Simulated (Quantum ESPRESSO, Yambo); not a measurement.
# A GW chain in Yambo: GeS (puckered monolayer (GeS type)), part 3 of 3

Wanted: ground state, empty states, screening and self-energy for GeS (puckered monolayer (GeS type)).

Quantum ESPRESSO 7.5 and Yambo 5.3.0; PBE and many-body steps on it, plane waves. Known limits of the many-body steps: not at the basis limit; no spin-orbit coupling.

So far. Step 4 (Bands along the symmetry lines): The gap is 1.752 eV, +0.006 eV from the run before at this level. Step 5 (Empty states on the mesh, 6×6×1 mesh, 92 bands): On this mesh the gap is 1.875 eV. The earlier step found 1.745 eV, so this mesh misses an edge.

## (7) Screening and self-energy, 6×6×1 mesh, 92 bands, screening to 74.8 eV

Now the one-shot GW correction: screening in the RPA, then the self-energy of the levels asked for.

This step: G0W0 on PBE, plane waves, norm-conserving pseudopotentials.

File gw1.in:

```
HF_and_locXC
gw0
dyson
ppa
em1d
rim_cut
rim_w
RandQpts= 3000000
RandGvec= 100 RL
CUTGeo= "slab z"
RandGvecW= 9 RL
EXXRLvcs= 116 Ry
VXCRLvcs= 464 Ry
Chimod= "HARTREE"
% BndsRnXp
 1 | 92 |
%
NGsBlkXp= 5.5 Ry
% LongDrXp
 1 | 1 | 0 |
%
% GbndRnge
 1 | 92 |
%
DysSolver= "n"
ExtendOut
PPAPntXp= 27.21138 eV
% QPkrange
 1 | 1 | 27 | 30 |
 3 | 3 | 27 | 30 |
%
```

Launch:

```
$ OMP_NUM_THREADS=2 mpirun -n 4 yambo -F gw1.in -J gw1 -C gw1 > gw1.log
```

Output:

```text
 Yambo, version 5.3.0

 [02] CORE Variables Setup
 =========================

  [... cell, symmetries and grids as in the set-up ...]

  [02.05] Energies & Occupations
  ==============================

  [X] === General ===
  [X] Electronic Temperature                        :  0.000000  0.000000 [eV K]
  [X] Bosonic    Temperature                        :  0.000000  0.000000 [eV K]
  [X] Finite Temperature mode                       : no
  [X] El. density                                   :  0.24486E+24 [cm-3]
  [X] Fermi Level                                   : -0.330635 [eV]

  [X] === Gaps and Widths ===
  [X] Conduction Band Min                           :  1.874563 [eV]
  [X] Valence Band Max                              :  0.000000 [eV]
  [X] Filled Bands                                  :  28
  [X] Empty Bands                                   :   29   92
  [X] Direct Gap                                    :  1.916338 [eV]
  [X] Direct Gap localized at k                     :  1
  [X] Indirect Gap                                  :  1.874563 [eV]
  [X] Indirect Gap between kpts                     :  1  3
  [X] Last valence band width                       :  1.086881 [eV]
  [X] 1st conduction band width                     :  1.756516 [eV]

 [03] Transferred momenta grid and indexing
 ==========================================

 IBZ Q-points                                      :  16
 BZ  Q-points                                      :   36

 K/Q-points units:
 rlu = crystal or reduced units; cc = cartesian coordinates; iku = interal k-units

 Q [ 1]         [rlu]:  0.000000  0.000000  0.000000
 Q [ 2]         [rlu]:  0.000000  0.166667  0.000000
 Q [ 3]         [rlu]:  0.000000  0.333333  0.000000
 Q [ 4]         [rlu]:  0.000000 -0.500000  0.000000
 Q [ 5]         [rlu]:  0.166667  0.000000  0.000000
 Q [ 6]         [rlu]:  0.166667  0.166667  0.000000
 Q [ 7]         [rlu]:  0.166667  0.333333  0.000000
 Q [ 8]         [rlu]:  0.166667 -0.500000  0.000000
 Q [ 9]         [rlu]:  0.333333  0.000000  0.000000
 Q [10]         [rlu]:  0.333333  0.166667  0.000000
     [... 4 further rows ...]
 Q [15]         [rlu]: -0.500000  0.333333  0.000000
 Q [16]         [rlu]: -0.500000 -0.500000  0.000000

 [04] Coloumb potential Random Integration (RIM)
 ===============================================

 Performing RIM of v_slab

  [04.01] RIM initialization
  ==========================

  * Diagonal components only detected *

  8 x (sBL volume)        :  0.035716 [a.u.]
  sBZ random points       :  3000000
  Points outside the sBZ  :  24001885
  RL volume               :  0.160720 [a.u.]
  Integrated volume       :  0.160708 [a.u.]

  [04.02] RIM integrals
  =====================

  Gamma point sphere radius             :  0.034594 [a.u.]
  Points outside the sphere             :  2398957
  [Int_sBZ(q=0) 1/q^2]*(Vol_sBZ)^(-1/3) =:  7.280419
                                 should be <:  7.795600

  Summary of Coulomb integrals for non-metallic bands |Q|[au] RIM/Bare

  Q [1] 0.100000E-4 0.933914 * Q [5] 0.124297 0.844629
  Q [2] 0.151236 0.974725 * Q [6] 0.195760 0.993962
  Q [9] 0.248594 0.984656 * Q [10] 0.290983 1.006091
  Q [3] 0.302471 1.024523 * Q [7] 0.327015 1.022117
  Q [13] 0.372891 1.005235 * Q [11] 0.391520 1.016398
  Q [14] 0.402393 1.008678 * Q [4] 0.453707 1.018249
  Q [8] 0.470425 1.016711 * Q [15] 0.480142 1.011071
  Q [12] 0.517348 1.013143 * Q [16] 0.587280 1.009420
  Non-periodic chartesian directions : none
  Optical renormalization            :  26.45617 [au]
  Polarizability dimension           : length

 [05] Coloumb potential CutOffslab
 =================================

 Cut directionsZ
 Slab Cutoff:Z
 Symmetry test passed : yes

 [06] Dipoles
 ============

  [06.01] Setup: observables and procedures
  =========================================

  [WARNING] [x,Vnl] slows the Dipoles computation. To neglect it rename the ns.kb_pp file

 [07] Dynamic Dielectric Matrix (PPA)
 ====================================

 [WR./gw1//ndb.pp]---------------------------------------------------------------
  Brillouin Zone Q/K grids (IBZ/BZ)                :   16   36   16   36
  RL vectors                                       :   38121 [WF]
  Coulomb cutoff potential                         : slab z
  Electronic Temperature                           :  0.000000 [K]
  Bosonic    Temperature                           :  0.000000 [K]
  PPA    diel. fun.  energies                      : Perdew, Burke & Ernzerhof(X)+Perdew, Burke & Ernzerhof(C)
  wavefunctions                                    : Perdew, Burke & Ernzerhof(X)+Perdew, Burke & Ernzerhof(C)
  Global Gauge                                     : length
  X matrix size                                    :   403
  X band range                                     :    1   92
  X e/h energy range                               : -1.000000 -1.000000 [eV]
  X Time ordering                                  : R
  X Hxc Kernel                                     : HARTREE
  X Drude frequency                                :  0.000000  0.000000
  X poles                                          :  100.0000 [o/o]
  RL vectors in the sum                            :   38121
  [r,Vnl] included                                 : yes
  Field direction                                  :  0.707107E-5  0.707107E-5   0.00000
  BZ energy Double Grid                            : no
  BZ energy DbGd points                            : 0
  BZ Q point size factor                           : -1.000000
  X Optical Averaged directions                    : none

 [08] Local Exchange-Correlation + Non-Local Fock
 ================================================

 [VXC] Plane waves :  260591
 [EXS] Plane waves :   32597

 QP @ state[ 1 ] K range:  1  1
 QP @ state[ 1 ] b range:  27  30
 QP @ state[ 2 ] K range:  3  3
 QP @ state[ 2 ] b range:  27  30

 [xc] Functional : Perdew, Burke & Ernzerhof(X)+Perdew, Burke & Ernzerhof(C)
 [xc] LIBXC used to calculate xc functional
  PP Number of Atomic Species                      :  2
  NLCC RL compoments                               :  260591
  PP Number of Atomic Species                      :  2
  NLCC RL compoments                               :  260591

 [xc] E_xc :  -50.62852 [Ha]
      E_xc :  -101.2570 [Ry]

  Local XC kind (lXC) : Perdew, Burke & Ernzerhof(X)+Perdew, Burke & Ernzerhof(C)
  Non-Local XC kind (nlXC) : Hartree-Fock

  Corrections @ K [1] :  [eV]
 <27|nlXC|27> = -16.01437  0.21175E-17 <27|lXC|27> = -13.33837  0.56645E-15
 <28|nlXC|28> = -15.36459 -0.43335E-17 <28|lXC|28> = -13.19139  0.000000
 <29|nlXC|29> = -5.621513 -0.10353E-17 <29|lXC|29> = -9.160778 -0.18882E-15
 <30|nlXC|30> = -6.517714 -0.17731E-18 <30|lXC|30> = -10.77770 -0.23602E-16

  Corrections @ K [3] :  [eV]
 <27|nlXC|27> = -14.83252  0.14445E-16 <27|lXC|27> = -12.59590  0.14161E-15
 <28|nlXC|28> = -14.82115 -0.69355E-19 <28|lXC|28> = -12.58721 -0.37763E-15
 <29|nlXC|29> = -6.909511  0.91694E-18 <29|lXC|29> = -10.63980 -0.51630E-17
 <30|nlXC|30> = -6.311078  0.26267E-17 <30|lXC|30> = -10.30280  0.000000

 [09] Dyson equation: Newton solver
 ==================================

  [09.01] RIM-W interpolation
  ===========================

  [WARNING] RIM-W works only for 2D semiconductors with slab cutoff
  Found compatible q grid: 2D
  q_min[ 1 ]:  0.166667  0.000000  0.000000 [rlu]
   0.166667  0.000000  0.000000 [iku]
  q_min[ 2 ]:  0.000000  0.166667  0.000000 [rlu]
   0.000000  0.166667  0.000000 [iku]
  G-vectors :   9
  G-vectors loaded:   83
  Number of interpolated frequencies:  2

  Evaluating coefficients q = 0
  Evaluating coefficients q = 0

  [09.02] RIM-W integrals
  =======================

  8 x (sBL volume)        :  0.035716 [a.u.]
  sBZ random points       :  3000000
  Points outside the sBZ  :  24001885
  RL volume               :  0.160720 [a.u.]
  Integrated volume       :  0.160708 [a.u.]

  [09.03] RIM integrals
  =====================

  Comparison between head Wc = W - v averages: < Wc > [au] RIM-W/RIM

   < -Wc [Q = 1] > 0.268379E-1 0.266248E-4 * < -Wc [Q = 2] > 0.005485 0.005357
   < -Wc [Q = 3] > 0.001121 0.001103 * < -Wc [Q = 4] > 0.396701E-3 0.392570E-3
   < -Wc [Q = 5] > 0.007163 0.007146 * < -Wc [Q = 6] > 0.003066 0.002946
   < -Wc [Q = 7] > 0.900271E-3 0.884246E-3 * < -Wc [Q = 8] > 0.354236E-3 0.350734E-3
   < -Wc [Q = 9] > 0.001716 0.001703 * < -Wc [Q = 10] > 0.001173 0.001152
   < -Wc [Q = 11] > 0.545183E-3 0.535169E-3 * < -Wc [Q = 12] > 0.262043E-3 0.259248E-3
   < -Wc [Q = 13] > 0.640896E-3 0.636666E-3 * < -Wc [Q = 14] > 0.521027E-3 0.516674E-3
   < -Wc [Q = 15] > 0.315915E-3 0.312172E-3 * < -Wc [Q = 16] > 0.177100E-3 0.174866E-3

  Comparison between head Wc = W - v averages: < Wc > [au] RIM-W/RIM

   < -Wc [G = 1,G`=0] > 0.268379E-1 0.266248E-4 * < -Wc [G = 2,G`=0] >-0.001007 0.000000
   < -Wc [G = 3,G`=0] >-0.001007 0.000000 * < -Wc [G = 4,G`=0] >-0.999284E-5  0.00000
   < -Wc [G = 5,G`=0] >-0.999294E-5  0.00000 * < -Wc [G = 6,G`=0] > 0.841374E-4  0.00000
   < -Wc [G = 7,G`=0] > 0.841378E-4  0.00000 * < -Wc [G = 8,G`=0] >-0.80876E-10  0.0000
   < -Wc [G = 9,G`=0] >-0.99114E-10  0.0000

 [10] G0W0 (W PPA)
 =================

 [  GW  ] Bands range     :    1   92
 [GW/PPA] G damping       :  0.100000 [eV]

 QP @ state[ 1 ] K range:  1  1
 QP @ state[ 1 ] b range:  27  30
 QP @ state[ 2 ] K range:  3  3
 QP @ state[ 2 ] b range:  27  30

  Sc/G bands                                       :    1   92
  Sc/G damping                                     :  0.100000 ev
  Sc bands terminator                              : no
  Sx RL components                                 :   32597

  QP @ state[ 1 ] K range                          :  1  1
  QP @ state[ 1 ] b range                          :  27  30
  QP @ state[ 2 ] K range                          :  3  3
  QP @ state[ 2 ] b range                          :  27  30
  GF energies kind                                 : Perdew, Burke & Ernzerhof(X)+Perdew, Burke & Ernzerhof(C)
  GF WF`s kind                                     : Perdew, Burke & Ernzerhof(X)+Perdew, Burke & Ernzerhof(C)
  Xs energies kind                                 : Perdew, Burke & Ernzerhof(X)+Perdew, Burke & Ernzerhof(C)
  Xs WF`s kind                                     : Perdew, Burke & Ernzerhof(X)+Perdew, Burke & Ernzerhof(C)

 [14] Game Over & Game summary
```

This step gave:

| Quantity | Value |
| --- | --- |
| G0W0 gap on the points computed | 3.181 eV |
| starting gap on the mesh | 1.875 eV |
| k of the valence top | 0, 0, 0 |
| k of the conduction bottom | 0, 0, 0 |
| least direct G0W0 gap on the computed points | 3.181 eV |
| Z at the valence top | 0.7551 |
| Z at the conduction bottom | 0.7905 |

The gap on the mesh goes from 1.87 eV to 3.18 eV, a correction of +1.31 eV. The start differs from the 1.75 eV found before because the two sample other k points.

Limits: finite bands, cutoff and mesh; no spin-orbit coupling. v1 is the top filled band, c1 the lowest empty one. The levels before and after the correction (eV, zero at the valence-band top of each column):

|  | conduction bottom | valence top |
| --- | --- | --- |
| Kohn-Sham | 1.87 | 0.00 |
| G0W0 | 3.18 | 0.00 |

|  | level | energy (eV) |
| --- | --- | --- |
| Kohn-Sham | Γ v2 | -1.423 |
| Kohn-Sham | Γ v1 | 0.000 |
| Kohn-Sham | Γ c1 | 1.916 |
| Kohn-Sham | Γ c2 | 3.002 |
| G0W0 | Γ v2 | -1.415 |
| G0W0 | Γ v1 | 0.000 |
| G0W0 | Γ c1 | 3.181 |
| G0W0 | Γ c2 | 4.455 |

## (8) Where the time went

Times are wall times on the hardware named with each run, good to a factor of about two.

| step | time | memory (GiB) |
| --- | --- | --- |
| relaxation | 9.1 min | 1.7 |
| ground state | 78 s | 2.7 |
| bands along the symmetry lines | 24 s | 1.9 |
| empty states on the mesh | 48 s | 1.7 |

## (9) Outcome

```yaml
pbe_gap: 1.75 eV, indirect
g0w0_gap_on_the_mesh: 3.18 eV
g0w0_gap_over_the_zone_rigid_shift: 3.05 eV
gw_settings: 6×6×1 mesh, 92 bands, screening to 74.8 eV, Godby-Needs plasmon pole
known_limits: not at the basis limit; no spin-orbit coupling
```

**Reading.** G0W0 moves the gap on the mesh from 1.87 eV to 3.18 eV (+1.31 eV), with Z of 0.76 and 0.79 at the edges. The mesh misses the band edges by 0.13 eV in all; a rigid shift gives 3.05 eV for the zone. Only 2 of the mesh's irreducible points were corrected, so a valley elsewhere could overtake. Bands and cutoff are finite, so the gap is not at the basis limit. The miss can reach some tenths of an eV and take either sign; the mesh is an error of its own. In the G0W0 run levels were corrected at 2 k points alone, so a gap called «on the mesh» is the least over those, and an edge elsewhere would be missed. A denser mesh or path gives a starting gap of 1.75 eV: the GW mesh misses a band edge, so its gaps are not the fundamental one. The many-body steps are scalar-relativistic: spin-orbit coupling is not in them.

[Paths, hosts, dates, memory and timing lines, banners, echoed tables and standing remarks are left out of the program output.]

[Logs are printed without paths, hosts, clocks, repeated set-up lines and the standing remarks that a program may print on its own settings, such as how far it seeks lower states.]

[Runs of the session that timed out or met a known fault of the program may be left out.]

[Hosts, paths, dates, database ids (printed as entryN), source tags and the programs' standing remarks are cut or masked in the printed files.]
